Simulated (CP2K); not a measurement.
## Inner-shell spectrum of isothiazole

Wanted: line positions and strengths at the S L₂,₃ and N K edges of isothiazole.

Main program and level: CP2K 2026.2; linear-response TDDFT with core-valence separation, all-electron GAPW.

## 1. Starting point

Bond lengths: C1–C2 1.424 Å, C2–N3 1.330 Å, N3–S4 1.661 Å, C1–C5 1.379 Å, S4–C5 1.713 Å, C1–H6 1.081 Å, C2–H7 1.083 Å, C5–H8 1.080 Å. Angles: C1–C2–N3 117.0°, C1–C2–H7 125.9°, N3–C2–H7 117.2°, C2–C1–C5 110.1°, C2–C1–H6 125.3°, C5–C1–H6 124.6°, C2–N3–S4 108.4°, N3–S4–C5 95.9°, C1–C5–S4 108.7°, C1–C5–H8 129.4°, S4–C5–H8 121.9°.

## 2. Geometry

The start structure is a rough guess, built from the bonding pattern.

Input file run.inp:

```
&GLOBAL
  PROJECT mol
  RUN_TYPE GEO_OPT
  PRINT_LEVEL LOW
  PREFERRED_DIAG_LIBRARY SCALAPACK
&END GLOBAL
&MOTION
  &GEO_OPT
    OPTIMIZER BFGS
    MAX_ITER 60
    MAX_FORCE 6.0E-4
    MAX_DR 6.0E-3
    RMS_DR 3.0E-3
  &END GEO_OPT
&END MOTION
&FORCE_EVAL
  &DFT
    BASIS_SET_FILE_NAME BASIS_MOLOPT_UZH
    POTENTIAL_FILE_NAME POTENTIAL_UZH
    CHARGE 0
    &MGRID
      CUTOFF 320
      REL_CUTOFF 40
    &END MGRID
    &SCF
      EPS_SCF 1.0E-6
      MAX_SCF 60
    &END SCF
    &XC
      &XC_FUNCTIONAL PBE
      &END XC_FUNCTIONAL
    &END XC
  &END DFT
  &SUBSYS
    &CELL
      ABC 11 11 11
      PERIODIC XYZ
    &END CELL
    &TOPOLOGY
      &CENTER_COORDINATES
      &END CENTER_COORDINATES
    &END TOPOLOGY
    &COORD
      C    -0.393000   -0.639800   -0.100900
      C     1.004800   -0.482200    0.121800
      N     1.455900    0.760100    0.270300
      S     0.170400    1.803300    0.141800
      C    -1.012600    0.591700   -0.115900
      H    -0.901500   -1.584100   -0.238900
      H     1.731800   -1.282400    0.180900
      H    -2.055800    0.833400   -0.259100
    &END COORD
    &KIND C
      BASIS_SET TZV2P-MOLOPT-PBE-GTH-q4
      POTENTIAL GTH-PBE-q4
    &END KIND
    &KIND N
      BASIS_SET TZV2P-MOLOPT-PBE-GTH-q5
      POTENTIAL GTH-PBE-q5
    &END KIND
    &KIND S
      BASIS_SET TZV2P-MOLOPT-PBE-GTH-q6
      POTENTIAL GTH-PBE-q6
    &END KIND
    &KIND H
      BASIS_SET TZV2P-MOLOPT-PBE-GTH-q1
      POTENTIAL GTH-PBE-q1
    &END KIND
  &END SUBSYS
&END FORCE_EVAL
```

Command:

```
$ OMP_NUM_THREADS=2 cp2k.psmp -i run.inp -o run.out
```

Numbers of over 12 decimals in the logs are rounded to 6 here.

Output:

```text
 [... set-up and first SCF ...]
    19 DIIS/Diag.  0.69E-06    0.6     0.00000076       -38.9779596539 -1.83E-12
  *** SCF run converged in    19 steps ***
  Electronic density on regular grids:        -26.0000000000        0.0000000000
  Core density on regular grids:               25.9999999979       -0.0000000021
  Total charge density on r-space grids:       -0.0000000021
  Total charge density g-space grids:          -0.0000000021
  Overlap energy of the core charge distribution:               1.77218e-06
[...]
Total charge density on r-space grids:       -0.0000000017
  Total charge density g-space grids:          -0.0000000017
  Overlap energy of the core charge distribution:               1.56959e-06
  Self energy of the core charge distribution:                -93.234506
  Core Hamiltonian energy:                                     26.552329
  Hartree energy:                                              38.724259
  Exchange-correlation energy:                                -11.020359
  Total energy:                                               -38.978277
 ENERGY| Total FORCE_EVAL ( QS ) energy [hartree]            -38.978277
```

The job ended after 90 s (2 threads of Arm Neoverse V2, shared host; peak memory 0.74 GiB).

The optimisation converged. Bond lengths (Å): C1–C2 1.419, C1–C5 1.381, C2–N3 1.334, N3–S4 1.653, S4–C5 1.707, C–H 1.087 to 1.090.

## 3. S L₂,₃ edge, PBEh(45%), aug-cc-pVDZ

One atom of each bonding pattern is excited: S4 (bonded to C and N).

Input file run.inp:

```
&GLOBAL
  PROJECT mol
  RUN_TYPE ENERGY
  PRINT_LEVEL LOW
  PREFERRED_DIAG_LIBRARY SCALAPACK
&END GLOBAL
&FORCE_EVAL
  &DFT
    BASIS_SET_FILE_NAME EMSL_BASIS_SETS
    POTENTIAL_FILE_NAME POTENTIAL
    AUTO_BASIS RI_XAS MEDIUM
    CHARGE 0
    &MGRID
      CUTOFF 300
      REL_CUTOFF 50
      NGRIDS 5
    &END MGRID
    &QS
      METHOD GAPW
    &END QS
    &POISSON
      PERIODIC NONE
      PSOLVER WAVELET
    &END POISSON
    &SCF
      SCF_GUESS ATOMIC
      EPS_SCF 1.0E-07
      MAX_SCF 60
    &END SCF
    &RELATIVISTIC
      METHOD ZORA
      ZORA_TYPE MP
      TRANSFORMATION ATOM
    &END RELATIVISTIC
    &XC
      &XC_FUNCTIONAL
        &HYB_GGA_XC_PBEH
          _BETA 0.45
        &END HYB_GGA_XC_PBEH
      &END XC_FUNCTIONAL
      &HF
        FRACTION 0.45
        &MEMORY
          MAX_MEMORY 3600
        &END MEMORY
      &END HF
    &END XC
    &XAS_TDP
      &DONOR_STATES
        DEFINE_EXCITED BY_INDEX
        ATOM_LIST 4
        STATE_TYPES 2p
        N_SEARCH 9
        LOCALIZE
      &END DONOR_STATES
      TAMM_DANCOFF T
      N_EXCITED 16
      EXCITATIONS RCS_SINGLET
      EXCITATIONS RCS_TRIPLET
      SOC
      GRID S 150 200
      &KERNEL
        RI_REGION 3
        &XC_FUNCTIONAL
          &HYB_GGA_XC_PBEH
            _BETA 0.45
          &END HYB_GGA_XC_PBEH
        &END XC_FUNCTIONAL
        &EXACT_EXCHANGE
          FRACTION 0.45
        &END EXACT_EXCHANGE
      &END KERNEL
    &END XAS_TDP
    &LOCALIZE
    &END LOCALIZE
  &END DFT
  &SUBSYS
    &CELL
      ABC 12 12 12
      PERIODIC NONE
    &END CELL
    &TOPOLOGY
      &CENTER_COORDINATES
      &END CENTER_COORDINATES
    &END TOPOLOGY
    &COORD
      C    -0.393113   -0.630881   -0.102157
      C     1.001408   -0.487887    0.118711
      N     1.459828    0.755712    0.272300
      S     0.185272    1.801661    0.150166
      C    -1.005034    0.606614   -0.110656
      H    -0.908561   -1.577513   -0.244981
      H     1.715975   -1.309798    0.172317
      H    -2.055776    0.842092   -0.255702
    &END COORD
    &KIND C
      BASIS_SET aug-cc-pVDZ
      POTENTIAL ALL
    &END KIND
    &KIND N
      BASIS_SET aug-cc-pVDZ
      POTENTIAL ALL
    &END KIND
    &KIND S
      BASIS_SET aug-cc-pVDZ
      POTENTIAL ALL
    &END KIND
    &KIND H
      BASIS_SET aug-cc-pVDZ
      POTENTIAL ALL
    &END KIND
  &END SUBSYS
&END FORCE_EVAL
```

Output:

```text
[banner, memory and clock lines left out]
 [... set-up lines ...]
 [... banner ...]
 TOTAL NUMBERS AND MAXIMUM NUMBERS
  Total number of            - Atomic kinds:                                   4
                             - Atoms:                                          8
                             - Shell sets:                                    55
                             - Shells:                                        62
                             - Primitive Cartesian functions:                113
                             - Cartesian basis functions:                    156
                             - Spherical basis functions:                    146
  Maximum angular momentum of the orbital basis functions:                     2
 SCF PARAMETERS         Density guess:                                    ATOMIC
                        max_scf:                                              60
                        max_scf_history:                                       0
                        max_diis:                                              4
                        eps_scf:                                        1.00E-07
                        eps_scf_history:                                0.00E+00
                        eps_diis:                                       1.00E-01
                        eps_eigval:                                     1.00E-05
                        level_shift [a.u.]:                             0.000000
                        Mixing method:                           DIRECT_P_MIXING
                        No outer SCF
 Extrapolation method: initial_guess
 Number of electrons:                                                         44
 Number of occupied orbitals:                                                 22
 Number of molecular orbitals:                                                22
 Number of orbital functions:                                                146
 Number of independent orbital functions:                                    146
 SCF WAVEFUNCTION OPTIMIZATION
  Step     Update method      Time    Convergence         Total energy    Change
     1 P_Mix/Diag. 0.40E+00    8.9     0.92794490      -571.8926965767 -5.72E+02
     2 P_Mix/Diag. 0.40E+00    1.6     0.60013905      -571.1274660829  7.65E-01
     3 P_Mix/Diag. 0.40E+00    1.7     0.39187231      -570.7751868976  3.52E-01
     4 P_Mix/Diag. 0.40E+00    1.6     0.25088008      -570.6033313055  1.72E-01
     5 P_Mix/Diag. 0.40E+00    1.7     0.15826191      -570.5148686577  8.85E-02
     6 P_Mix/Diag. 0.40E+00    1.6     0.09871968      -570.4672342858  4.76E-02
     7 DIIS/Diag.  0.32E-02    1.7     0.06276328      -570.4406849308  2.65E-02
     8 DIIS/Diag.  0.47E-03    1.6     0.00021397      -570.4039437742  3.67E-02
     9 DIIS/Diag.  0.56E-03    1.6     0.00068048      -570.4039434716  3.03E-07
    10 DIIS/Diag.  0.76E-03    1.6     0.00155270      -570.4039439396 -4.68E-07
    11 DIIS/Diag.  0.73E-04    1.7     0.00015927      -570.4039455100 -1.57E-06
    12 DIIS/Diag.  0.14E-04    1.6     0.00001664      -570.4039455260 -1.60E-08
    13 DIIS/Diag.  0.12E-04    1.6     0.00001140      -570.4039455267 -6.44E-10
    14 DIIS/Diag.  0.47E-05    1.7     0.00000361      -570.4039455268 -1.56E-10
    15 DIIS/Diag.  0.85E-06    1.7     0.00000073      -570.4039455269 -3.16E-11
    16 DIIS/Diag.  0.59E-06    1.6     0.00000047      -570.4039455269 -9.09E-13
    17 DIIS/Diag.  0.29E-06    1.6     0.00000021      -570.4039455269  2.27E-13
    18 DIIS/Diag.  0.33E-07    1.6     0.00000003      -570.4039455269 -4.55E-13
  *** SCF run converged in    18 steps ***
  Electronic density on regular grids:        -29.6198669346       14.3801330654
  Core density on regular grids:               44.0000000000       -0.0000000000
  Hard and soft densities (Lebedev):         -169.3512169579     -154.9710842493
  Total Rho_soft + Rho1_hard - Rho1_soft      -43.9999996432
  Total charge density (r-space):               0.0000003568
  Total Rho_soft + Rho0_soft (g-space):         0.0000004864
  Overlap energy of the core charge distribution:               5.77625e-06
  Self energy of the core charge distribution:               -311.312731
  Core Hamiltonian energy:                                   -258.098618
  Hartree energy:                                              99.625968
  Exchange-correlation energy:                                 -8.377513
  Hartree-Fock Exchange energy:                               -21.689188
  GAPW| Exc from hard and soft atomic rho1:                   -19.592435
  GAPW| local Eh = 1 center integrals:                        -50.959434
  Total energy:                                              -570.403946
  !===========================================================================!
  !                              XAS TDP                                      !
  !    Starting TDDFPT driven X-rays absorption spectroscopy calculations     !
  !===========================================================================!
  # Create and initialize the XAS_TDP environment
 LOCALIZE| The spread relative to a set of orbitals is computed
 LOCALIZE| Orbitals to be localized: Those with index between          1 and        9
 LOCALIZE| Spread defined by the Berry phase operator
 LOCALIZE| Optimal unitary transformation generated by Jacobi algorithm
  XAS_TDP| Reference calculation: Restricted Closed-Shell Kohn-Sham
  XAS_TDP| Tamm-Dancoff Approximation (TDA): On
  XAS_TDP| Transition Dipole Representation: VELOCITY
  XAS_TDP| EPS_PGF_XAS: 1.0E-05 (= EPS_PGF_ORB)
  XAS_TDP| EPS_FILTER: 1.0E-10
  XAS_TDP| Radial Grid(s) Info: Kind,  na,  nr
                                   S, 150, 200
  XAS_TDP| RI Region's Radius:  3.00 Ang
  XAS_TDP| XC Kernel Functional(s) used for the kernel:
 [... set-up lines ...]
  XAS_TDP| Exact Exchange Kernel: Yes
  EXACT_EXCHANGE| Scale: 0.450
  EXACT_EXCHANGE| Potential : Coulomb
  EXACT_EXCHANGE| EPS_SCREENING: 1.0E-08
  XAS_TDP| Overlap matrix occupation:  1.00
  # Localizing core orbitals for better identification
    Spread Functional     sum_in -w_i ln(|z_in|^2)    sum_in w_i(1-|z_in|^2)
                          sum_in w_i(1-|z_in|^2)/n
    Initial Spread (Berry) :                 1.3873992641        1.3830612200
                                             0.1536734689
    Localization by iterative Jacobi rotation
    Localization  for spin   1 converged in   2257 iterations
    Spread Functional     sum_in -w_i ln(|z_in|^2)    sum_in w_i(1-|z_in|^2)
                          sum_in w_i(1-|z_in|^2)/n
    Total Spread (Berry) :                   1.1733708886        1.1709041694
                                             0.1301004633
  # Diagonalize localized MOs wrt the KS matrix in the subspace of each excited
    atom for better donor state identification.
  # Assign the relevant subset of the    9  lowest energy MOs to excited atoms
                    Associated    Associated        Distance to   MO spread (Ang^2)
  Spin  MO index    atom index     atom kind    MO center (Ang)   -w_i ln(|z_ij|^2)
     1         1             4             S          2.460E-06           3.555E-03
     1         6             4             S          2.201E-03           7.627E-02
     1         7             4             S          4.127E-04           6.827E-02
     1         8             4             S          1.983E-03           6.819E-02
     1         9             4             S          4.329E-05           6.807E-02
  # Integrating the xc kernel on the atomic grids ...
      Excited atom, natoms in RI_REGION:
                 4                    6
  # Computing the RI 3-center Coulomb integrals ...
  # Computing the RI 3-center Exchange integrals for batch    1(/   1) of 1 atoms of kind: S
  # Start of calculations for donor state of type 2p for atom   4 of kind S
    The following localized MO(s) have been associated with the donor state(s)
    based on the overlap with the components of a minimal STO basis:
                                             Spin   MO index     overlap(sum)
                                                1          7          1.23866
                                                1          8          1.19960
                                                1          9          1.17977
    The next best overlap for spin 1 is 0.00819 for MO with index    6
    Mulliken population analysis retricted to the associated MO(s) yields:
                                                  Spin  MO index     charge
                                                     1         7      1.001
                                                     1         8      1.002
                                                     1         9      1.000
    Calculations done:
    First singlet XAS excitation energy (eV):                164.696899
    First triplet XAS excitation energy (eV):                164.420762
    First SOC XAS excitation energy (eV):                    164.111390
  !===========================================================================!
  !     End of TDDFPT driven X-rays absorption spectroscopy calculations      !
  !===========================================================================!
 ENERGY| Total FORCE_EVAL ( QS ) energy [hartree]           -570.403946
```

Wall time 44 s (2 threads); peak memory 1.4 GiB; 73 s of CPU time.

146 basis functions. The leading line of an atom is its first one with 35 % of the strongest within 2.5 eV of its lowest line over the strength cut. The first lines with a strength over 0.0003, states within 0.01 eV together:

| atom | energy (eV) | states | strength, one atom |
| --- | --- | --- | --- |
| S4 (bonded to C and N) | 164.54 | 1 | 0.0005 |
|  | 164.57 | 1 | 0.0024 |
|  | 164.91 | 1 | 0.0014 |
|  | 165.64 | 2 | 0.0022 |
|  | 166.06 | 1 | 0.0037 |
|  | 166.77 | 1 | 0.0018 |
|  | 166.93 | 1 | 0.0070 |

Broadened with Gaussians of full width 0.5 eV, alike atoms added (oscillator strength per eV; rows of zeros left out):

| E (eV) | sum |
| --- | --- |
| 164.00 | 0.001 |
| 164.25 | 0.003 |
| 164.50 | 0.006 |
| 164.75 | 0.006 |
| 165.00 | 0.003 |
| 165.25 | 0.002 |
| 165.50 | 0.004 |
| 165.75 | 0.006 |
| 166.00 | 0.008 |
| 166.25 | 0.005 |
| 166.50 | 0.004 |
| 166.75 | 0.014 |
| 167.00 | 0.019 |
| 167.25 | 0.011 |
| 167.50 | 0.006 |
| 167.75 | 0.009 |
| 168.00 | 0.015 |
| 168.25 | 0.011 |
| 168.50 | 0.006 |
| 168.75 | 0.006 |
| 169.00 | 0.006 |
| 169.25 | 0.005 |
| 169.50 | 0.004 |
| 169.75 | 0.003 |
| 170.00 | 0.003 |
| 170.25 | 0.004 |
| 170.50 | 0.005 |
| 170.75 | 0.002 |
| 171.00 | 0.001 |
| 171.25 | 0.001 |
| 171.50 | 0.002 |

## 4. GW2X correction, S L₂,₃ edge

Changed: GW2X switched on. The orbitals of the earlier run with this functional and basis are copied in, so most of the SCF is skipped.

Edit run.inp of step 3 so:

```diff
@@ -25,3 +25,3 @@
     &SCF
-      SCF_GUESS ATOMIC
+      SCF_GUESS RESTART
       EPS_SCF 1.0E-07
@@ -72,2 +72,4 @@
       &END KERNEL
+      &GW2X
+      &END GW2X
     &END XAS_TDP
```

Output:

```text
 [... SCF ...]
 Total energy:                                              -570.403946
 [...]
  # Start of calculations for donor state of type 2p for atom   4 of kind S
    The following localized MO(s) have been associated with the donor state(s)
    based on the overlap with the components of a minimal STO basis:
                                             Spin   MO index     overlap(sum)
                                                1          7          1.23866
                                                1          8          1.19960
                                                1          9          1.17977
    The next best overlap for spin 1 is 0.00819 for MO with index    6
    Mulliken population analysis retricted to the associated MO(s) yields:
                                                  Spin  MO index     charge
                                                     1         7      1.001
                                                     1         8      1.002
                                                     1         9      1.000
    - GW2X correction for donor MO with spin  1 and MO index    7:
                             iteration                convergence (eV)
                                     1                        9.069112
                                     2                        1.155910
                                     3                        0.008121
      Final GW2X shift for this donor MO (eV):   2.977588
    - GW2X correction for donor MO with spin  1 and MO index    8:
                             iteration                convergence (eV)
                                     1                        9.098074
[...]
Final GW2X shift for this donor MO (eV):   3.024064
    - GW2X correction for donor MO with spin  1 and MO index    9:
                             iteration                convergence (eV)
[...]
2                        1.186819
                                     3                        0.008619
      Final GW2X shift for this donor MO (eV):   3.005317
    Calculations done:
    First singlet XAS excitation energy (eV):                167.720919
    First triplet XAS excitation energy (eV):                167.423869
    First SOC XAS excitation energy (eV):                    167.117896
    Ionization potentials for XPS (GW2X + SOC):              172.963428
                                                             171.901409
                                                             171.782291
  !===========================================================================!
  !     End of TDDFPT driven X-rays absorption spectroscopy calculations      !
  !===========================================================================!
 ENERGY| Total FORCE_EVAL ( QS ) energy [hartree]           -568.943006
```

Elapsed: 17 s, on 2 threads; peak memory 1.4 GiB.

The closing ENERGY line (-568.943 Ha) differs from the SCF total energy (-570.404 Ha); it is printed after the GW2X step and isn't used here.

The lowest line over the strength cut lies at 167.56 eV, against 164.54 eV (PBEh(45%), aug-cc-pVDZ).

Core ionisation energies at this level: S4 171.78/171.90/172.96 eV; the 2p½ level lies 1.12 eV above the 2p3/2 pair.

(Continued in part 2 of 3.)

[Banner, clock and machine lines of the logs are left out without a mark of their own.]

[Logs are printed without paths, hosts, clocks, repeated set-up lines and the standing remarks that a program may print on its own settings, such as how far it seeks lower states.]

[Hosts, paths, dates, database ids (printed as entryN), source tags and the programs' standing remarks are cut or masked in the printed files.]
